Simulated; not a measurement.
# 2H-NbSSe monolayer in a perpendicular field, part 2 of 2

Aim: how the 2H-NbSSe monolayer screens a field along its normal, and what the field does to its bands. A positive field points along +c.

Plane-wave DFT, PBE-D3(BJ), built-in PAW.

So far. Step 2 (Relaxing the slab): The lattice constant a goes from 3.405 to 3.377 Å.

## 3. Atoms held, field 0

A sawtooth potential applies the field, turning back in the middle of the vacuum. With the dipole correction the typed value is the field outside the slab. The induced dipole is small, so the SCF threshold is tight.

The cell differs from the one that the last finished run ended in (c 37.963 → 21.244 Å).

Contents of input.yaml:

```yaml
crystal:
  lattice:
    - [3.3769947323, 0.0, 0.0]
    - [-1.6884973662, 2.9245632267, 0.0]
    - [0.0, 0.0, 21.2437501674]
  atoms:
    - { symbol: Se, position: [0.3333333333, 0.6666666667, 0.4236540125] }
    - { symbol: Nb, position: [0.0, 0.0, 0.5053457829] }
    - { symbol: S, position: [0.3333333333, 0.6666666667, 0.5763459875] }
kpoints:
  mp_grid: { grid: [18, 18, 1] }
  band_path:
    path: [[0, 0, 0], [0.5, 0, 0], [0.33333333, 0.33333333, 0], [0, 0, 0]]
    npoints: 16
hamiltonian:
  xc: pbe
  dispersion: d3bj
scf:
  occupations: { method: fermi_dirac, width: 0.02585 }
  convergence: { dr2_threshold: 1.0e-10 }
efield:
  axis: 3
  dipole_correction: true
  ramp_position: 0.97
  ramp_width: 0.06
  amplitude: 0
output:
  dos: { projected: true, e_range: [-6, 5] }
  write_potential: true
  write_density: true
  volumetric_format: npy
  elf: true
```

Launch:

```bash
$ dft run input.yaml --threads 2 --pin off --max-ram 3072MiB --backend cpu --events-out ev --progress --plain --runs-dir out
```

Numbers of over 12 decimals in the logs are rounded to 6 here.

Output:

```text
[...]
Crystal: 3 atoms, lattice volume = 209.808 Å³
Basis set: ecut = 420 eV, 4139 PW (Γ)
Bands: 22, of which v1, the nominal top of the filled ones, is band 18 counted from 1 (17 counted from 0)
Symmetry: 6 space group operations
[...]
k-points: 37 of 324 (time reversal used)
[...]
SCF iter   1: F=—  HF=-10927.293695 eV  |F-HF|=—  |Δ(HF+E_count)|=         —  Δρ=4.35e-3  dr2=3.81e-1  ethr=1.77e-3  p=-0.054 e·Å  D=-4.63e-2 V/Å  ΔV_dip=0.98 eV  dr2_dipole=9.37e-2  V_vac-E_F(+/−)=5.76/4.78 eV  ⟨swp⟩=9.6  Hψ=4647  notcnv=0
efield: sawtooth ramp at fractional position 0.9700 (set: `efield.ramp_position`, or a place that a band, a saddle search or an elastic batch's reference lends), width 0.0600; the density the first Hamiltonian is built on has a dipole p = -0.054 e·Å; the dipole correction subtracts the counter field D = -4.63e-2 V/Å, which shifts the + side's vacuum level by +0.98 eV against the − side's; the planar-averaged density in the ramp window peaks in size at 2.7e-5 e/Å³
[...]
SCF iter   2: F=—  HF=-10927.282358 eV  |F-HF|=—  |Δ(HF+E_count)|=   1.13e-2  Δρ=3.80e-3  dr2=1.31e-1  ethr=1.09e-3  p=0.014 e·Å  D=1.20e-2 V/Å  ΔV_dip=-0.25 eV  dr2_dipole=1.80e-2  V_vac-E_F(+/−)=5.86/6.11 eV  ⟨swp⟩=2.8  Hψ=1414  notcnv=0  defer=2
[...]
SCF iter  10: F=-10927.260967 eV  HF=-10927.260967 eV  |F-HF|=3.49e-10  |Δ(HF+E_count)|=   3.85e-9  Δρ=1.71e-7  dr2=6.28e-11  ethr=1.00e-12  p=-0.013 e·Å  D=-1.15e-2 V/Å  ΔV_dip=0.25 eV  dr2_dipole=1.69e-12  V_vac-E_F(+/−)=5.84/5.59 eV  ⟨swp⟩=3.9  Hψ=2381  notcnv=0
SCF 1 converged in 10 iterations: F = -10927.260967 eV  dr2 = 6.28e-11
[...]
NSCF: frozen V_eff on 49 k-points
efield: sawtooth ramp at fractional position 0.9700 (kept from the solve that this one continues, or follows in the run), width 0.0600; the density the first Hamiltonian is built on has a dipole p = -0.013 e·Å; the dipole correction subtracts the counter field D = -1.15e-2 V/Å, which shifts the + side's vacuum level by +0.25 eV against the − side's; the planar-averaged density in the ramp window peaks in size at 7.4e-6 e/Å³
WARN: The output density's exchange-correlation potential varies sharply where the density is thin. Do not read a vacuum level from v_tot or v_xc, or from such a field of the output density. On a cell that repeats whose density bears no net charge and no dipole along the vacuum's axis use v_es (v_loc + v_h of the components); under efield.dipole_correction with no amplitude use v_es + v_field, which holds any externa [...]
SCF converged after 10 iterations
Free energy (F): -10927.260967 eV
[...]
Internal energy: -10927.255151 eV  (E = F + TS)
E sigma→0 (E₀):  -10927.258059 eV
Entropy (-TS):   -0.005816 eV (-1.939 meV/atom)
Fermi energy:    -1.062767 eV
Dipole field:    D = -0.011551 V/Å  (p = -0.013393 e·Å, saw-weighted, corrected)
Work function:   Φ+ = 5.8388 eV   Φ− = 5.5934 eV
Levels:          The Fermi level and band energies are counted from a zero that moves with the ramp; work functions are not
[...]
--- Band table (eV; the first three rows and the last of 37) ---
  k-point 0: bands = [... 14 lower, -2.5848, -1.8945, -1.8945, -0.2810, 1.9620, 1.9620, 2.1649, 2.1649]
  k-point 1: bands = [... 14 lower, -2.6608, -1.9497, -1.8880, -0.3121, 1.8848, 2.0403, 2.0487, 2.1240]
  k-point 2: bands = [... 14 lower, -2.8979, -2.0827, -1.8984, -0.4244, 1.6605, 1.9226, 2.0001, 2.2648]
  k-point 36: bands = [... 14 lower, -4.2816, -3.5781, -2.7604, -0.5482, 1.0259, 2.5312, 2.8554, 3.9163]
```

It took 11 s on 2 threads of Arm Neoverse V2, shared host; peak memory 0.51 GiB; 21 s of CPU time.

Numbers from this step:

| Property | Result |
| --- | --- |
| energy at zero smearing | -10927.2581 eV |
| work function, upper face | 5.839 eV |
| work function, lower face | 5.593 eV |
| dipole along the normal | -0.01339 e·Å |
| step between the vacuum levels | 0.2454 eV |

Running mean over a fixed 2.5 Å (it still follows the layers) of the planar mean; the ramp of the sawtooth is left out. Electron's electrostatic potential energy less the Fermi level against z:

```
z (Å)  electron's electrostatic potential energy less the Fermi level (eV)
  3.0                                                                 5.59
  3.5                                                                 5.59
  4.0                                                                 5.59
  4.5                                                                 5.59
  5.0                                                                 5.59
  5.5                                                                 5.59
  6.0                                                                 5.56
  6.5                                                                 5.43
  7.0                                                                 4.83
  7.5                                                                 3.28
  8.0                                                                 1.41
  8.5                                                               -0.547
  9.0                                                                -2.84
  9.5                                                                -6.33
 10.0                                                                -8.78
 10.5                                                                -9.49
 11.0                                                                -9.95
 11.5                                                                -9.65
 12.0                                                                -6.44
 12.5                                                                -2.57
 13.0                                                               0.0454
 13.5                                                                 2.53
 14.0                                                                 4.69
 14.5                                                                 5.60
 15.0                                                                 5.79
 15.5                                                                 5.83
 16.0                                                                 5.84
 16.5                                                                 5.84
 17.0                                                                 5.84
 17.5                                                                 5.84
 18.0                                                                 5.84
```

The density of states has structure finer than the step of the table below, so its rows give means over 0.2 eV, whole bins alone (the curve runs from -6 to 1.99 eV). Peaks (eV: height): -4.54: 5.98, -3.63: 5.90, -3.52: 17.6, -2.72: 10.9, -2.22: 5.45, -1.45: 7.75, -0.13: 6.18.

The density of states by energy, zero at the Fermi level; means over each step:

energy (eV), density of states (states/eV a cell) and a bar:
```
     -5.4        0.0 
     -5.2        0.2 #
     -5.0        1.5 ########
     -4.8        2.0 ##########
     -4.6        3.9 ####################
     -4.4        3.9 #####################
     -4.2        2.3 ############
     -4.0        1.1 ######
     -3.8        1.0 #####
     -3.6        4.8 #########################
     -3.4        5.7 ##############################
     -3.2        1.1 ######
     -3.0        1.1 ######
     -2.8        4.5 ########################
     -2.6        4.2 ######################
     -2.4        2.4 ############
     -2.2        2.5 #############
     -2.0        1.0 #####
     -1.8        1.0 #####
     -1.6        2.3 ############
     -1.4        5.4 ############################
     -1.2        3.2 #################
     -1.0        3.6 ###################
     -0.8        2.4 #############
     -0.6        0.0 
     -0.4        0.1 
     -0.2        3.3 #################
      0.0        3.0 ################
      0.2        1.7 #########
      0.4        1.1 ######
      0.6        0.6 ###
      0.8        0.2 #
      1.0        0.0
```

Projected DOS per atom over height of the atomic layer and energy from the Fermi level. Layers: Se Nb S from below.

Ten even steps from '0' (0.00 states/eV) to '9' (2.23 states/eV), each cell a mean:
```
000
000
000
010
030
192
020
311
733
936
211
233
457
224
334
446
211
455
244
111
000
000
```
Columns: height of the atomic layer (Å) from 9 to 12.2 (not evenly spaced); rows upwards: energy from the Fermi level (eV) from -5.96 to 1.96.

The electronic bands at the labelled points (eV, zero at the Fermi level):

```
  point  band 14  band 15  band 16  band 17  band 18  band 19  band 20  band 21
      Γ    -2.31    -1.52    -0.83    -0.83     0.78     3.02     3.02     3.23
halfway    -2.88    -2.25    -1.15    -1.14    -0.03     2.51     2.73     3.30
      M    -3.53    -2.71    -1.48    -0.76    -0.16     2.81     3.18     3.99
halfway    -3.45    -2.72    -2.03    -1.50     0.20     2.59     3.45     3.97
      K    -3.55    -3.22    -2.52    -1.70     0.51     2.09     3.59     3.92
halfway    -3.07    -2.66    -1.56    -0.89    -0.08     2.31     2.85     3.18
      Γ    -2.31    -1.52    -0.83    -0.83     0.78     3.02     3.02     3.23
```

ELF in the ca plane at fractional y = 0.667, with atoms of Se and S within 0.2 Å of it. It is the smooth field of the valence electrons, not physical close to the nuclei.

Ten even steps from '0' (0.00) to '9' (0.93), each cell a mean:
```
00000000000000000123332122123321000000000000
00000000000000000011221133111110000000000000
00000000000000012455663211245654210000000000
00000000000000246888887412478888742000000000
00000000000001478997577523686689974100000000
00000000000002579984257523772179985200000000
00000000000002479985357523674389975200000000
00000000000001358888787422588899863100000000
00000000000000124677775211367876521000000000
```
Columns run along c (16.0 Å, from fractional 0.09 to 0.84 of the cell), rows up along a (3.4 Å). Atoms in or near the plane, at fractional coordinates: Se at (0.42, 0.33), S at (0.58, 0.33).

Valence density in the ca plane at fractional y = 0.667, with atoms of Se and S within 0.2 Å of it. It is the smooth field of the valence electrons, not physical close to the nuclei.

Values in e/Å³, 5 rows by 16 columns, each cell a mean:
```
 0  0  0  0  0  0  0  1  0  0  0  0  0  0  0  0
 0  0  0  0  0  0  0  0  0  0  0  0  0  0  0  0
 0  0  0  0  0  7  1  0  1  1  0  0  0  0  0  0
 0  0  0  0  0 14  2  0  1  1  0  0  0  0  0  0
 0  0  0  0  0  1  1  0  1  0  0  0  0  0  0  0
```
Columns run along c (16.0 Å, from fractional 0.16 to 0.92 of the cell), rows up along a (3.4 Å). Atoms in or near the plane, at fractional coordinates: Se at (0.42, 0.33), S at (0.58, 0.33).

Electrostatic potential energy in the ca plane at fractional y = 0.667, with atoms of Se and S within 0.2 Å of it. With pseudopotentials it is smooth inside the atoms' cores, unlike the true potential.

Values in eV, 5 rows by 16 columns, each cell a mean:
```
  5   5   5   4   4   2  -3 -14  -2   3   4   5   5   5   5   5
  5   5   5   4   3  -4  -4  -8  -4   0   4   5   5   5   5   5
  5   5   5   4  -2 -15 -11  -2 -20 -16   4   5   5   5   5   5
  5   5   5   4  -4 -12 -12  -1 -23 -19   3   5   5   5   5   5
  5   5   5   4   2 -12  -6  -5  -9  -5   4   5   5   5   5   5
```
Columns run along c (16.0 Å, from fractional 0.16 to 0.92 of the cell; values clipped at the 3rd and 97th percentile), rows up along a (3.4 Å). Atoms in or near the plane, at fractional coordinates: Se at (0.42, 0.33), S at (0.58, 0.33).

The work function of the upper face is 5.84 eV.

## 4. Atoms held, field 0.1 V/Å

Edit input.yaml of step 3 so:

```diff
@@ -25,5 +25,4 @@
   ramp_width: 0.06
-  amplitude: 0
+  amplitude: 0.1
 output:
-  dos: { projected: true, e_range: [-6, 5] }
   write_potential: true
@@ -31,2 +30 @@
   volumetric_format: npy
-  elf: true
```

Output:

```text
[...]
Crystal: 3 atoms, lattice volume = 209.808 Å³
Basis set: ecut = 420 eV, 4139 PW (Γ)
Bands: 22, of which v1, the nominal top of the filled ones, is band 18 counted from 1 (17 counted from 0)
Symmetry: 6 space group operations
[...]
k-points: 37 of 324 (time reversal used)
[...]
--- Band table (eV; the first three rows and the last of 37) ---
  k-point 0: bands = [... 14 lower, -2.5966, -1.9015, -1.9015, -0.2809, 1.9568, 1.9568, 2.1586, 2.1586]
  k-point 1: bands = [... 14 lower, -2.6714, -1.9568, -1.8961, -0.3122, 1.8770, 2.0349, 2.0450, 2.1180]
  k-point 2: bands = [... 14 lower, -2.9067, -2.0904, -1.9084, -0.4253, 1.6479, 1.9244, 1.9937, 2.2598]
  k-point 36: bands = [... 14 lower, -4.2856, -3.5838, -2.7671, -0.5543, 1.0205, 2.5251, 2.8480, 3.9102]
[key lines of the parts left out:]
SCF converged after 12 iterations
Free energy (F): -10927.261089 eV
Fermi energy:    -1.066741 eV
Dipole field:    D = 0.013650 V/Å  (p = 0.015827 e·Å, saw-weighted, corrected)
```

Elapsed: 12 s, on 2 threads; peak memory 0.5 GiB; 23 s of CPU time.

The dipole is 0.0158 e·Å, 0.0292 e·Å from its value without field.

## 5. Atoms held, field -0.1 V/Å

Edit input.yaml of step 4 so:

```diff
@@ -25,3 +25,3 @@
   ramp_width: 0.06
-  amplitude: 0.1
+  amplitude: -0.1
 output:
```

Output:

```text
[...]
Crystal: 3 atoms, lattice volume = 209.808 Å³
Basis set: ecut = 420 eV, 4139 PW (Γ)
Bands: 22, of which v1, the nominal top of the filled ones, is band 18 counted from 1 (17 counted from 0)
Symmetry: 6 space group operations
[...]
k-points: 37 of 324 (time reversal used)
[...]
--- Band table (eV; the first three rows and the last of 37) ---
  k-point 0: bands = [... 14 lower, -2.5740, -1.8883, -1.8883, -0.2819, 1.9662, 1.9662, 2.1705, 2.1705]
  k-point 1: bands = [... 14 lower, -2.6511, -1.9433, -1.8806, -0.3127, 1.8915, 2.0446, 2.0515, 2.1296]
  k-point 2: bands = [... 14 lower, -2.8900, -2.0759, -1.8893, -0.4244, 1.6719, 1.9196, 2.0056, 2.2691]
  k-point 36: bands = [... 14 lower, -4.2786, -3.5731, -2.7544, -0.5429, 1.0304, 2.5365, 2.8619, 3.9216]
[key lines of the parts left out:]
SCF converged after 12 iterations
Free energy (F): -10927.263767 eV
Fermi energy:    -1.059552 eV
Dipole field:    D = -0.036740 V/Å  (p = -0.042600 e·Å, saw-weighted, corrected)
```

Run time: 12 s. Hardware: 2 threads; peak memory 0.5 GiB; 23 s of CPU time.

The dipole is -0.0426 e·Å, -0.0292 e·Å from its value without field.

## 6. Response, atoms held

This step: plane-wave DFT, PBE-D3(BJ), built-in PAW; response to a field along the normal, atoms held.

The dipoles give the slope, and the difference of two potentials shows where the field is screened.

Numbers from this step:

| Property | Result |
| --- | --- |
| equivalent conductor thickness p/(ε₀AE) | 5.352 Å |
| distance between the outer atoms | 3.244 Å |

The dipole of the cell by applied field:

```
applied field (V/Å)  dipole of the cell (e·Å)
            -0.1000                   -0.0426
             0.0000                   -0.0134
             0.1000                    0.0158
```

Local field over the applied field, running mean. From the potentials at -0.1 and 0.1 V/Å; running mean over 2.5 Å. The local field over applied field by z:

```
z (Å)  local field over applied field
  4.5                           0.999
  5.0                           0.996
  5.5                           0.987
  6.0                           0.963
  6.5                           0.906
  7.0                           0.790
  7.5                           0.627
  8.0                           0.450
  8.5                           0.273
  9.0                           0.132
  9.5                          0.0648
 10.0                          0.0397
 10.5                          0.0262
 11.0                          0.0363
 11.5                          0.0605
 12.0                           0.114
 12.5                           0.237
 13.0                           0.410
 13.5                           0.591
 14.0                           0.762
 14.5                           0.892
 15.0                           0.960
 15.5                           0.987
 16.0                           0.996
 16.5                           0.999
 17.0                           1.000
```

Electrons, planar mean, per unit field. Induced electron density against z:

z (Å), induced electron density (e/Å³ per V/Å) and a bar from the least value:
```
      4.5    0.00001 ###############
      5.0    0.00002 ###############
      5.5    0.00006 ###############
      6.0    0.00017 ################
      6.5    0.00047 #################
      7.0    0.00122 ####################
      7.5    0.00266 ##########################
      8.0    0.00364 ##############################
      8.5    0.00167 ######################
      9.0    0.00072 ##################
      9.5    0.00079 ##################
     10.0   -0.00099 ###########
     10.5   -0.00032 ##############
     11.0    0.00078 ##################
     11.5    0.00006 ###############
     12.0   -0.00089 ###########
     12.5   -0.00106 ###########
     13.0   -0.00369 
     13.5   -0.00312 ##
     14.0   -0.00144 #########
     14.5   -0.00054 #############
     15.0   -0.00018 ##############
     15.5   -0.00006 ###############
     16.0   -0.00002 ###############
     16.5    0.00000 ###############
     17.0    0.00000 ###############
```

By hand: between -0.1 and 0.1 V/Å the dipole changes by 0.05843 e·Å, a slope of 0.2921 e·Å²/V. A perfect conductor of thickness t has p = ε₀AEt, so t = 180.95 × 0.2921 / 9.876 = 5.35 Å (e/ε₀ = 180.95 V·Å, A in Å²).

The induced dipole is that of a conductor 5.35 Å thick.

## 7. What came out

```
gap without field                          : none
work function, upper face                  : 5.84 eV
step between the vacuum levels             : 0.245 eV
equivalent conductor thickness, atoms held : 5.35 Å
```

**Reading.** The induced dipole equals that of a perfect conductor 5.35 Å thick, while the outer atoms lie 3.24 Å apart. The two faces differ: the vacuum level above lies 0.25 eV higher than the one below. There is no gap over 0.03 eV, with or without the field. The first relaxation ran with spin and lost its moment, and the later runs have none; other magnetic states were not tried. Spin-orbit coupling is left out.

[Logs are printed without paths, hosts, clocks, repeated set-up lines and the standing remarks that a program may print on its own settings, such as how far it seeks lower states.]

[Hosts, paths, dates, database ids (printed as entryN), source tags and the programs' standing remarks are cut or masked in the printed files.]

[Maps of the electrostatic potential energy from the program leave out the sawtooth potential of an applied field or a dipole correction, so their vacuum need not be flat; planar profiles and work functions include it.]

[The density of states shown here was stored with 400 of the rows of the run's finer table, so its peaks can read low, often by over a quarter, or be missed, and its means over a window can be off by a tenth or more.]
